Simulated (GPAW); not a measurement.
Planning a run of GPAW 26.7.0 on PbSe (honeycomb monolayer). The input:

```python
import json
import numpy as np
from gpaw.mpi import world
from gpaw.response.g0w0 import G0W0

gw = G0W0('full.gpw',
    filename='gw',
    kpts=[0, 1],
    bands=(8, 12),
    ecut=48,
    nbands=123,
    truncation='2D',
    integrate_gamma='sphere',
    q0_correction=True,
    frequencies={'type': 'nonlinear', 'domega0': 0.15, 'omega2': 15.0},
    eta=0.1,
    nblocksmax=True)
gw.calculate()
res = {mode: {k: v for k, v in r.items() if k != 'sigma_eskwn'}
       for mode, r in gw.all_results.items()}

if world.rank == 0:
    with open('result.json', 'w') as f:
        json.dump(res, f, default=lambda x: x.tolist())
```

```sh
mpirun -n 4 gpaw python run.py
```

The stored states that it reads are on a 6×6×1 mesh. The cell holds 2 atoms: 1 Pb and 1 Se. Cell: a = 4.077 Å, b = 4.077 Å, c = 11.400 Å, α = 90.0°, β = 90.0°, γ = 120.0°. Vacuum lies along c.

**Question.** Estimate wall time and host memory on 4 MPI ranks of Arm Neoverse V1, shared host.

It took 33 s; on shared hardware allow 16 s to 66 s. Peak host memory was 1.6 GiB.

The screening grows as filled bands × empty bands × pairs of k points, times the square of the screening basis for the matrix.

[Paths, hosts, dates, memory and timing lines, banners, echoed tables and standing remarks are left out of the program output.]

[Logs are printed without paths, hosts, clocks, repeated set-up lines and the standing remarks that a program may print on its own settings, such as how far it seeks lower states.]

[Runs of the session that timed out or met a known fault of the program may be left out.]

[Hosts, paths, dates, database ids (printed as entryN), source tags and the programs' standing remarks are cut or masked in the printed files.]
